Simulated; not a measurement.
## Scatterers in a linear C chain

Wanted: T(E), conductance and thermopower of the chain with each of a few defects.

Calculated with an electronic-structure code; DFT PBEsol, plane waves, PAW; relaxation of a chain's period, in the first sound run; inputs show where later runs differ.

**1. The structure**

The cell holds 1 atom: 1 C. Cell: a = 7.500 Å, b = 7.500 Å, c = 1.414 Å, α = 90.0°, β = 90.0°, γ = 90.0°. Vacuum lies along a and b. The structure's axis is c.

Coordinates:

```cif
data_structure
_symmetry_space_group_name_H-M 'P 1'
_symmetry_Int_Tables_number 1
_cell_length_a 7.5000
_cell_length_b 7.5000
_cell_length_c 1.4136
_cell_angle_alpha 90.000
_cell_angle_beta 90.000
_cell_angle_gamma 90.000
_cell_volume 79.52
loop_
_atom_site_label
_atom_site_type_symbol
_atom_site_fract_x
_atom_site_fract_y
_atom_site_fract_z
_atom_site_occupancy
C1 C 0.50000 0.50000 0.00000 1
```

**2. Relaxation of atoms and period**

Band widths follow the bond lengths, so the chain is relaxed first. The atoms and the third cell vector are free; the box across stays fixed as vacuum. Moments are seeded so that a magnetic state can form if it lies lower. A Fermi-Dirac smearing is set since the result may be a metal. The pressure printed is a third of the stress's trace over the whole box, vacuum included; only the stress along the axis is relaxed.

Contents of input.yaml:

```yaml
crystal:
  lattice:
    - [7.5, 0.0, 0.0]
    - [0.0, 7.5, 0.0]
    - [0.0, 0.0, 1.4136]
  atoms:
    - { symbol: C, position: [0.5, 0.5, 0.0], spin: 0.3 }
magnetization:
  spin_polarized: true
kpoints:
  mp_grid: { grid: [1, 1, 57] }
scf:
  occupations: { method: fermi_dirac, width: 0.05 }
hamiltonian:
  xc: pbesol
relax:
  cell: { fix: [a, b, alpha, beta, gamma] }
  max_steps: 60
```

Started as:

```bash
> dft run input.yaml --threads 4 --pin off --max-ram 8192MiB --backend cpu --events-out ev --progress --plain --runs-dir out
```

Numbers of over 12 decimals in the logs are rounded to 6 here.

The program printed:

```text
Engine: dft, x86_64-unknown-linux-gnu
Pseudopotentials: kind: paw
Pseudopotential: C, paw, valence charge 4, recommended cutoff 420 eV (normal), C.paw
Functional definition: PBEsol
  exchange = pbesol_x
  correlation = pbesol_c
Crystal: 1 atoms, lattice volume = 79.515 Å³
Basis set: ecut = 420 eV, 1581 PW (Γ), exchange–correlation on 108×108×20 points (8 copies of the dense FFT grid, shifted against one another)
Bands: 7, of which v1, the nominal top of the filled ones, is band 2 counted from 1 (1 counted from 0)
Symmetry: 16 space group operations
Space group: P4/mmm (ITA 123), of the structure as read, at distance tolerance 4.3e-5 Å
Magnetic group: BNS 123.339 (UNI 999), of the structure as read, at distance tolerance 4.3e-5 Å
k-points: 29 of 57
Non-local potential: C, projectors of the file, l = 0: 2, l = 1: 2, l = 2: 1
PAW form: soft (Blöchl's): semilocal exchange-correlation on the pseudo side does not see the compensation charge
PAW frozen core: C, regenerated for the run's functional, and the local potential with it (the file was generated under x = pbe(κ = 0.804, μ = 0.219515), c = pbe(β = 0.066725))
PAW one-centre angular grid: C, 110 points (default); XC on 64 Gauss nodes
Initial density: superposition of atomic densities (neutral atoms: chi_scale 0, normalization atom)
Starting moments: Σ|m| = 0.3 μB on 1 of 1 site
Initial wavefunctions: pseudopotential atomic-orbital guess
Functional: x = pbesol(κ = 0.804, μ = 0.123457), c = pbesol(β = 0.046)
SCF iter   1: F=—  HF=-245.303968 eV  |F-HF|=—  |Δ(HF+E_count)|=         —  Δρ=1.98e-2 (↑1.34e-2 ↓1.98e-2)  dr2=7.07e-1  dr2_m=2.92e-2  M=0.042 μB ∫|m|=0.043 μB  β_m=0.30  ethr=3.10e-3  ⟨swp⟩=6.2  Hψ=3245  notcnv=0
preconditioner: auto → none  [insulator: Δε(μ)=0.439 eV  Ē_g=16.342 eV  σ=0.050 eV  W_gap=0.55  n_scr=8 (ndim 8)  ℏωp=7.3 eV  f_vac=0.680  D(μ)=0.41/eV (n_scr^D=4)  ε∞_Penn≈1.2]
SCF iter   2: F=—  HF=-245.113319 eV  |F-HF|=—  |Δ(HF+E_count)|=   1.91e-1  Δρ=1.21e-2 (↑8.38e-3 ↓1.21e-2)  dr2=2.08e-1  dr2_m=1.57e-2  M=0.036 μB ∫|m|=0.037 μB  β_m=0.30  ethr=3.10e-3  ⟨swp⟩=3.0  Hψ=1189  notcnv=0  defer=28
SCF iter   3: F=—  HF=-245.048878 eV  |F-HF|=—  |Δ(HF+E_count)|=   6.44e-2  Δρ=4.50e-3 (↑4.50e-3 ↓3.71e-3)  dr2=7.75e-3  dr2_m=7.97e-3  M=0.034 μB ∫|m|=0.035 μB  β_m=0.30  ethr=3.10e-3  ⟨swp⟩=2.1  Hψ=725  notcnv=0  defer=28
SCF iter   4: F=—  HF=-245.051986 eV  |F-HF|=—  |Δ(HF+E_count)|=   3.11e-3  Δρ=2.56e-3 (↑2.19e-3 ↓2.56e-3)  dr2=3.38e-4  dr2_m=4.06e-3  M=0.032 μB ∫|m|=0.033 μB  β_m=0.30  ethr=1.94e-4  ⟨swp⟩=2.7  Hψ=701  notcnv=0  defer=42
SCF iter   5: F=—  HF=-245.053623 eV  |F-HF|=—  |Δ(HF+E_count)|=   1.64e-3  Δρ=1.75e-3 (↑1.75e-3 ↓1.73e-3)  dr2=5.65e-6  dr2_m=2.20e-3  M=0.030 μB ∫|m|=0.030 μB  β_m=0.30  ethr=8.45e-6  ⟨swp⟩=2.5  Hψ=585  notcnv=0  defer=42
SCF iter   6: F=—  HF=-245.054572 eV  |F-HF|=—  |Δ(HF+E_count)|=   9.49e-4  Δρ=1.31e-3 (↑1.30e-3 ↓1.31e-3)  dr2=5.00e-7  dr2_m=1.24e-3  M=0.026 μB ∫|m|=0.026 μB  β_m=0.30  ethr=1.41e-7  ⟨swp⟩=2.1  Hψ=721  notcnv=0  defer=40
SCF iter   7: F=—  HF=-245.055103 eV  |F-HF|=—  |Δ(HF+E_count)|=   5.31e-4  Δρ=1.01e-3 (↑1.01e-3 ↓1.00e-3)  dr2=1.68e-9  dr2_m=7.36e-4  M=0.023 μB ∫|m|=0.023 μB  β_m=0.30  ethr=1.25e-8  ⟨swp⟩=2.5  Hψ=535  notcnv=0  defer=40
Mixer restart at iter 7: flushing history
spin-set hold released at iteration 7 (site moments contracting): the magnetisation degrees of freedom join the quasi-Newton model from the next iteration; the mixer history was flushed
SCF iter   8: F=—  HF=-245.055421 eV  |F-HF|=—  |Δ(HF+E_count)|=   3.18e-4  Δρ=7.88e-4 (↑7.88e-4 ↓7.88e-4)  dr2=9.06e-10  dr2_m=4.52e-4  M=0.020 μB ∫|m|=0.020 μB  β_m=0.60  ethr=4.21e-11  ⟨swp⟩=3.7  Hψ=689  notcnv=0  defer=40
SCF iter   9: F=—  HF=-245.055976 eV  |F-HF|=—  |Δ(HF+E_count)|=   5.55e-4  Δρ=1.75e-4 (↑1.75e-4 ↓1.75e-4)  dr2=3.49e-11  dr2_m=2.22e-5  M=0.006 μB ∫|m|=0.006 μB  β_m=0.82  ethr=2.26e-11  ⟨swp⟩=4.1  Hψ=740  notcnv=0  defer=41
SCF iter  10: F=—  HF=-245.056013 eV  |F-HF|=—  |Δ(HF+E_count)|=   3.71e-5  Δρ=2.95e-5 (↑2.95e-5 ↓2.95e-5)  dr2=1.86e-11  dr2_m=6.34e-7  M=0.001 μB ∫|m|=0.001 μB  β_m=0.91  ethr=1.00e-12  ⟨swp⟩=4.8  Hψ=804  notcnv=0  defer=41
SCF iter  11: F=—  HF=-245.056014 eV  |F-HF|=—  |Δ(HF+E_count)|=   8.62e-7  Δρ=2.96e-6 (↑2.96e-6 ↓2.87e-6)  dr2=1.47e-11  dr2_m=6.19e-9  M=-0.000 μB ∫|m|=0.000 μB  β_m=0.96  ethr=1.00e-12  ⟨swp⟩=4.2  Hψ=936  notcnv=0
SCF iter  12: F=—  HF=-245.056014 eV  |F-HF|=—  |Δ(HF+E_count)|=   8.57e-9  Δρ=3.77e-7 (↑3.77e-7 ↓3.14e-7)  dr2=1.25e-11  dr2_m=8.55e-11  M=0.000 μB ∫|m|=0.000 μB  β_m=0.84  ethr=1.00e-12  ⟨swp⟩=3.0  Hψ=797  notcnv=0
SCF iter  13: F=-245.056014 eV  HF=-245.056014 eV  |F-HF|=1.76e-12  |Δ(HF+E_count)|=  1.56e-10  Δρ=7.40e-8 (↑5.27e-8 ↓7.40e-8)  dr2=1.64e-12  dr2_m=2.73e-12  M=0.000 μB ∫|m|=0.000 μB  ethr=1.00e-12  ⟨swp⟩=2.0  Hψ=680  notcnv=0
WARN: the starting moments were not kept: the SCF closed with an absolute magnetisation of 2.3e-6 μB, where they sum to 0.3 μB in size (1 site). That is at most 0.1 of that sum. Measured as dr2_m measures the in/out step, that magnetisation stands 2.7e-12 eV from none, at or under the dr2_threshold of 1.0e-7 eV: it is no larger than a step whose dr2_m would equal this threshold. The system may hold no moment; this SC [...]
SCF 1 converged in 13 iterations: F = -245.056014 eV  dr2 = 1.64e-12
  greatest PAW one-centre occupation: 0.627 electrons in one spin orbital (limit 2), on the C atom at site 0 (counted from 0), in its partial waves of l = 0
relax step   1: F+E_penalty+E_count = -245.05601353 eV  Δ(F+E_penalty+E_count) = +0.000e0 eV  max|allowed force component| = 0.000e0 eV/Å  Δτ_max = 0.0000 Å  P = -6.720 GPa  Ω = 79.515 Å³  fix = [a, b, alpha, beta, gamma]  reactions: a +0.017, b +0.017 GPa  (13 SCF iters, dr2 threshold 1.00e-7 eV, accepted)
Crystal: 1 atoms, lattice volume = 75.639 Å³
Basis set: ecut = 420 eV, 1501 PW (Γ), exchange–correlation on 108×108×20 points (8 copies of the dense FFT grid, shifted against one another)
Initial density: handed on by an earlier stage of this run
Starting moments: Σ|m| = 0.3 μB on 1 of 1 site; this step starts from the density that it was given
Initial wavefunctions: those handed on with the density
iter 1 solved again at ethr=1.73e-3 eV; its pass at ethr=3.10e-3 eV (dr2=6.94e-2 eV) is discarded
SCF iter   1: F=—  HF=-245.479981 eV  |F-HF|=—  |Δ(HF+E_count)|=         —  Δρ=4.93e-3 (↑4.48e-3 ↓4.93e-3)  dr2=7.05e-2  dr2_m=8.19e-5  M=0.005 μB ∫|m|=0.005 μB  β_m=0.30  ethr=1.73e-3  ⟨swp⟩=1.0  Hψ=4200  notcnv=0
[...]
iter 6 did not close the SCF: its close was put off for a magnetic moment that had not settled (scf_convergence_deferred on its scf_iter line)
SCF iter   6: F=-245.587256 eV  HF=-245.587256 eV  |F-HF|=1.23e-8  |Δ(HF+E_count)|=   4.44e-7  Δρ=4.84e-6 (↑4.84e-6 ↓4.68e-6)  dr2=1.13e-9  dr2_m=1.43e-8  M=0.000 μB ∫|m|=0.000 μB  β_m=0.96  ethr=2.60e-10  ⟨swp⟩=3.9  Hψ=922  notcnv=0
iter 7 did not close the SCF: its close was put off for a magnetic moment that had not settled (scf_convergence_deferred on its scf_iter line)
SCF iter   7: F=-245.587256 eV  HF=-245.587256 eV  |F-HF|=1.92e-11  |Δ(HF+E_count)|=   2.43e-8  Δρ=2.29e-7 (↑2.22e-7 ↓2.29e-7)  dr2=5.71e-11  dr2_m=1.28e-11  M=-0.000 μB ∫|m|=0.000 μB  β_m=0.95  ethr=2.83e-11  ⟨swp⟩=1.3  Hψ=1150  notcnv=0
SCF iter   8: F=-245.587256 eV  HF=-245.587256 eV  |F-HF|=5.68e-14  |Δ(HF+E_count)|=  2.67e-12  Δρ=1.69e-8 (↑1.66e-8 ↓1.69e-8)  dr2=1.53e-13  dr2_m=1.57e-13  M=0.000 μB ∫|m|=0.000 μB  ethr=1.43e-12  ⟨swp⟩=1.0  Hψ=1050  notcnv=0
the starting moments were not kept: the SCF closed with an absolute magnetisation of 1.6e-7 μB, where they sum to 0.3 μB in size (1 site). That is at most 0.1 of that sum. Measured as dr2_m measures the in/out step, that magnetisation stands 1.8e-14 eV from none, at or under the dr2_threshold of 1.0e-7 eV: it is no larger than a step whose dr2_m would equal this threshold.
SCF 3 converged in 8 iterations: F = -245.587256 eV  dr2 = 1.53e-13
  greatest PAW one-centre occupation: 0.696 electrons in one spin orbital (limit 2), on the C atom at site 0 (counted from 0), in its partial waves of l = 0
relax step   3: F+E_penalty+E_count = -245.58725585 eV  Δ(F+E_penalty+E_count) = -1.375e-1 eV  max|allowed force component| = 0.000e0 eV/Å  Δτ_max = 0.0000 Å  P = +0.428 GPa  Ω = 71.762 Å³  energy of the carried Pulay correction = +2.367e-3 eV  fix = [a, b, alpha, beta, gamma]  reactions: a +0.032, b +0.032 GPa  (8 SCF iters, dr2 threshold 1.00e-7 eV, accepted)
[...]
relax step   4: F+E_penalty+E_count = -245.58832128 eV  Δ(F+E_penalty+E_count) = -1.065e-3 eV  max|allowed force component| = 0.000e0 eV/Å  Δτ_max = 0.0000 Å  P = +0.010 GPa  Ω = 72.081 Å³  energy of the carried Pulay correction = +2.263e-3 eV  fix = [a, b, alpha, beta, gamma]  reactions: a +0.032, b +0.032 GPa  (7 SCF iters, dr2 threshold 1.00e-7 eV, accepted)
[...]
relax step   5: F+E_penalty+E_count = -245.58694512 eV  Δ(F+E_penalty+E_count) = +1.376e-3 eV  max|allowed force component| = 0.000e0 eV/Å  Δτ_max = 0.0000 Å  P = -0.014 GPa  Ω = 72.081 Å³  fix = [a, b, alpha, beta, gamma]  reactions: a +0.012, b +0.012 GPa  stress off target by 6.72e-2 GPa on what of the cell is left free  SCF on the basis re-selected at this cell (its energy is not comparable with the rows above)  (5 SCF iters)
[...]
relax step   6: F+E_penalty+E_count = -245.58695515 eV  Δ(F+E_penalty+E_count) = -1.003e-5 eV  max|allowed force component| = 0.000e0 eV/Å  Δτ_max = 0.0000 Å  P = +0.008 GPa  Ω = 72.064 Å³  energy of the carried Pulay correction = +6.409e-6 eV  fix = [a, b, alpha, beta, gamma]  reactions: a +0.012, b +0.012 GPa  (6 SCF iters, dr2 threshold 1.13e-8 eV, accepted)
iter 1 solved again at ethr=6.42e-8 eV; its pass at ethr=3.10e-3 eV (dr2=2.57e-6 eV) is discarded
SCF iter   1: F=—  HF=-245.586953 eV  |F-HF|=—  |Δ(HF+E_count)|=         —  Δρ=2.78e-7 (↑2.75e-7 ↓2.78e-7)  dr2=1.81e-11  dr2_m=1.57e-13  M=0.000 μB ∫|m|=0.000 μB  β_m=0.30  ethr=6.42e-8  ⟨swp⟩=3.3  Hψ=4461  notcnv=0
eigensolver tolerance schedule: the retry pair's looser diagonalisation over-reported the residual by 142147.79 of it (diagonalisation noise at an unbounded share of the residual, at the tolerance the schedule requests for it); recorded, not acted on — ethr = c·dr2/N_el stays at c = 1.0e-1
preconditioner: auto → none  [insulator: Δε(μ)=0.744 eV  Ē_g=19.241 eV  σ=0.050 eV  W_gap=0.75  n_scr=12 (ndim 8)  ℏωp=8.7 eV  f_vac=0.734  D(μ)=0.53/eV (n_scr^D=4)  ε∞_Penn≈1.2]
SCF iter   2: F=—  HF=-245.586953 eV  |F-HF|=—  |Δ(HF+E_count)|=   2.26e-9  Δρ=1.87e-7 (↑1.86e-7 ↓1.87e-7)  dr2=8.00e-12  dr2_m=7.50e-14  M=0.000 μB ∫|m|=0.000 μB  β_m=0.52  ethr=1.00e-12  ⟨swp⟩=3.6  Hψ=1528  notcnv=0
SCF iter   3: F=-245.586953 eV  HF=-245.586953 eV  |F-HF|=6.25e-12  |Δ(HF+E_count)|=  5.59e-11  Δρ=5.47e-8 (↑5.26e-8 ↓5.47e-8)  dr2=9.90e-13  dr2_m=2.32e-14  M=0.000 μB ∫|m|=0.000 μB  ethr=1.00e-12  ⟨swp⟩=3.8  Hψ=1299  notcnv=0
the starting moments were not kept: the SCF closed with an absolute magnetisation of 2.0e-7 μB, where they sum to 0.3 μB in size (1 site). That is at most 0.1 of that sum. Measured as dr2_m measures the in/out step, that magnetisation stands 2.3e-14 eV from none, at or under the dr2_threshold of 1.0e-11 eV: it is no larger than a step whose dr2_m would equal this threshold.
SCF 7 converged in 3 iterations: F = -245.586953 eV  dr2 = 9.90e-13
relax step   7: F+E_penalty+E_count = -245.58695265 eV  Δ(F+E_penalty+E_count) = +2.508e-6 eV  max|allowed force component| = 0.000e0 eV/Å  Δτ_max = 0.0000 Å  P = +0.008 GPa  Ω = 72.064 Å³  fix = [a, b, alpha, beta, gamma]  reactions: a +0.012, b +0.012 GPa  stress off target by 8.52e-4 GPa on what of the cell is left free  SCF on the basis re-selected at this cell (its energy is not comparable with the rows above)  (3 SCF iters)
basis re-selected at this cell: Δ(F+E_penalty+E_count) = +2.508e-6 eV, ΔP = +0.000 GPa vs the last step (what re-selecting the basis moved, of the pressure what is left beyond the Pulay correction that the steps carried, after the strain that the cell walked since its last selection, with what the two solves' SCF thresholds leave and, on support functions, any second-order correction that the steps lacked; it is no measure of the basis error at this ecutwfc). This SCF's stress stands 8.52e-4 GPa from its target on what of the cell is left free (relax.cell.stress_tol is 5.00e-2 GPa) and its largest allowed force component is 0.00e0 eV/Å (relax.f_tol is 1.00e-2 eV/Å): [rest of the remark cut]
SCF converged after 3 iterations
Magnetization: 0.0000 μB (2.0000 up, 2.0000 down)
Absolute magnetization: 0.0000 μB (∫|ρ↑−ρ↓|, with the PAW one-centre terms)
Spin contamination: 0.0000 ħ² per cell (⟨S²⟩ above its minimum at these occupations)
Per-site moments (μB) at R_I (Å): [(5.918227340469377e-8, 0.528466)]
Free energy (F): -245.586953 eV
Harris-Foulkes:  -245.586953 eV  (|F-HF|=6.25e-12)
Internal energy: -245.583006 eV  (E = F + TS)
E sigma→0 (E₀):  -245.584979 eV
Entropy (-TS):   -0.003946 eV (-3.946 meV/atom)
Fermi energy:    -3.962766 eV
--- Per-component energies (eV) ---
  E_band       = -48.283967
  E_kinetic    = 88.336037
  E_local      = -462.643662  (includes V_loc(G=0)·N_el)
  E_nonlocal   = 28.033518
  E_hartree    = 181.077484
  E_xc         = -46.126360
  E_vxc        = -57.143164  (∫ρ·V_xc dr)
  E_paw        = -95.550897  (= ΣΔE_a)
  E_vpaw       = -7.021661  (= ΣTr[D̂ρ^β])
  E_aug_tail   = 0.000009  (compensation charges beyond the density's cutoff)
  E_ewald      = 61.269765
  E_core_change = 0.021101  (= ΣΔE_core)
  E_smearing   = -0.003946  (= −TS)
  E_closure    = -0.000000  (closes the sum)
  Σ components = -245.586953   (vs F -245.586953, Δ=0.00e0)
--- Forces (eV/Å), atoms counted from 1 ---
  atom   1  C      0.00000000     0.00000000     0.00000000
  max |Σ_I F_I| component: 3.16e-30 eV/Å
--- Stress (GPa, compression-positive) ---
        0.012172       0.000000       0.000000
        0.000000       0.012172       0.000000
        0.000000       0.000000      -0.000852
  P = ⅓ Tr σ = 0.0078 GPa (0.078 kbar)
--- Relaxed structure (5 steps of the walk, 5 accepted, 2 SCFs on fresh bases) ---
  F+E_penalty+E_count = -245.58695265 eV   max|allowed force component| = 0.000e0 eV/Å   (the final SCF, on the basis selected at the relaxed cell)
  cell:  # Å, volume = 72.0635 Å³
    - [7.5, 0.0, 0.0]
    - [0.0, 7.5, 0.0]
    - [0.0, 0.0, 1.281130]
  atoms:
    - { symbol: C, position: [0.5, 0.5, 0.0] }
```

Wall time 2.6 s (4 threads of Intel Xeon 6975P-C (Granite Rapids), shared host); peak memory 0.35 GiB.

Relaxation path:

```tsv
step	energy less that of the first step (eV)	largest force component (eV/Å)	pressure (GPa)	volume (Å³)
1	0.0000	0.0000	-6.72	79.52
2	-0.3937	0.0000	-3.86	75.64
3	-0.5312	0.0000	0.43	71.76
4	-0.5323	0.0000	0.01	72.08
5*	-0.5309	0.0000	-0.01	72.08
6	-0.5309	0.0000	0.01	72.06
7*	-0.5309	0.0000	0.01	72.06
```

Relaxation steps marked * repeat the geometry before them on a plane-wave basis chosen anew for their cell, so energy and pressure can jump there.

```tsv
cell as run	before	after	change
c (Å)	1.414	1.281	-9.4 %
```

Final coordinates:

```xyz
1
Lattice="7.5000 0.0000 0.0000 0.0000 7.5000 0.0000 0.0000 0.0000 1.2811" Properties=species:S:1:pos:R:3
C     3.7500    3.7500    0.0000
```

Numbers from this step:

```
energy at zero smearing    : -245.5850 eV
cell length along the wire : 1.281 Å
```

The cell's length comes to 1.281 Å with no moment.

**3. The perfect wire**

This step: DFT PBEsol, plane waves, PAW; channels and complex bands of a perfect chain.

At the relaxed period the Bloch states of the perfect chain are found at each energy: those that move forward count the open channels, and those that decay describe how a disturbance dies away inside the wire itself. An energy step of 0.035 eV is under the 0.039 eV that the program asks for its thermal average at 300 K.

input.yaml, the sections that differ from step 2:

```yaml
crystal:
  lattice:
    - [7.5, 0.0, 0.0]
    - [0.0, 7.5, 0.0]
    - [0.0, 0.0, 1.2811296265]
  atoms:
    - { symbol: C, position: [0.5, 0.5, 0.0] }
kpoints:
  mp_grid: { grid: [1, 1, 63] }
output:
  transmission:
    e_range: [-2, 2]
    de: 0.035
    kmesh: [1, 1]
    reduced_basis: true
    leads: [[0, 0]]
# scf, hamiltonian: as in step 2
# magnetization: removed
# relax: removed
```

The program printed:

```text
[...]
Crystal: 1 atoms, lattice volume = 72.064 Å³
Basis set: ecut = 420 eV, 1389 PW (Γ)
Bands: 6, of which v1, the nominal top of the filled ones, is band 2 counted from 1 (1 counted from 0)
Symmetry: 16 space group operations
[...]
k-points: 32 of 63
[...]
SCF iter   1: F=—  HF=-245.585114 eV  |F-HF|=—  |Δ(HF+E_count)|=         —  Δρ=3.01e-3  dr2=2.47e-3  ethr=1.77e-3  ⟨swp⟩=5.6  Hψ=1647  notcnv=0
[...]
SCF iter   6: F=-245.587383 eV  HF=-245.587383 eV  |F-HF|=1.17e-11  |Δ(HF+E_count)|=   1.85e-9  Δρ=1.64e-7  dr2=1.85e-11  ethr=4.57e-12  ⟨swp⟩=2.8  Hψ=776  notcnv=0
SCF 1 converged in 6 iterations: F = -245.587383 eV  dr2 = 1.85e-11
[...]
transmission: 2 of 12 steps passed
transmission: 4 of 12 steps passed
[...]
transmission: 12 of 12 steps passed
SCF converged after 6 iterations
Free energy (F): -245.587383 eV
[...]
Internal energy: -245.583812 eV  (E = F + TS)
E sigma→0 (E₀):  -245.585598 eV
Entropy (-TS):   -0.003571 eV (-3.571 meV/atom)
Fermi energy:    -3.723889 eV
[...]
--- Band table (eV; the first three rows and the last of 32) ---
[...]
--- Transmission ---
  basis      : 497 plane waves across, 2 finite elements along
  points     : 1, standing for a mesh of 1 x 1
  filling    : by the input's occupations and mesh, since the crystals that have channels conduct as metals do. If one of these is a semiconductor, that mesh has misplaced its level
  energies   : 115 from -2.000000 to 1.990000 eV about the Fermi level, 0.035000 eV apart; the leads are filled to 0.000000 eV, and channels, transmission and decay are at -0.005000 eV
  crystal 0  : C1, at the sites [0, 0], period 1.2811 Å: whole cells are its period
    offset         : up to 0.0000 Å between an atom of the period and one for which it stands
    filled         : 112.8 meV over the level at which it is neutral
    channels       : 2.000000e0 a spin
    conductance    : 2.7549e14 S/m² at 300 K; may be off by some 0.0 % by where its bands' edges are placed, 0.0 % from the distance to neutral
```

Elapsed: 2.2 s, on 4 threads; peak memory 0.4 GiB.

The column dr2 measures how far the density is from self-consistency, as an energy; F and HF (Harris–Foulkes) agree once it is small.

Numbers from this step:

```yaml
energy_at_zero_smearing: -245.5856 eV
channels_at_the_energy_nearest_the_fermi_level_one_spin: 2
conductance_of_the_lead_as_this_run_defines_it: 2.000 G₀
band_gap: 0 eV
```

The open channels of the lead, one spin stays at 2 for energy from -2 to 1.99 eV.

The slowest values at each energy, most degenerate partners merged, listed up to 1.5 1/Å. The Im kz of the slowest decaying states by energy, zero at the Fermi level:

```tsv
energy (eV)	decay 1 (Å⁻¹)	decay 2 (Å⁻¹)	decay 3 (Å⁻¹)	decay 4 (Å⁻¹)
-2.000	0.877	1.28	1.48	-
-1.790	0.879	1.26	1.46	-
-1.615	0.880	1.24	1.44	1.49
-1.405	0.881	1.22	1.42	1.47
-1.195	0.882	1.19	1.40	1.45
-0.985	0.882	1.17	1.38	1.43
-0.810	0.881	1.15	1.37	1.42
-0.600	0.881	1.13	1.35	1.40
-0.390	0.879	1.10	1.33	1.38
-0.215	0.878	1.08	1.31	1.36
-0.005	0.876	1.05	1.29	1.34
0.205	0.873	1.02	1.26	1.32
0.415	0.870	0.996	1.24	1.30
0.590	0.868	0.972	1.22	1.28
0.800	0.864	0.943	1.20	1.26
1.010	0.859	0.912	1.18	1.24
1.185	0.856	0.886	1.16	1.22
1.395	0.850	0.853	1.13	1.20
1.605	0.819	0.845	1.11	1.17
1.815	0.784	0.839	1.09	1.15
```

By hand: the program gives 2.7549 × 10^14 S/m² over the cell's cross-section of 56.25 Å² = 5.625 × 10^-19 m², so one cell conducts 1.550 × 10^-4 S. Divided by G0 = 2e²/h = 7.748 × 10^-5 S this is 2.00 G0, a resistance of 6.45 kΩ.

At the computed energy nearest the Fermi level there are 2 channels a spin, and the thermal average gives 2.00 G₀.

(Continued in part 2 of 5.)

[Logs are printed without paths, hosts, clocks, repeated set-up lines and the standing remarks that a program may print on its own settings, such as how far it seeks lower states.]

[Hosts, paths, dates, database ids (printed as entryN), source tags and the programs' standing remarks are cut or masked in the printed files.]
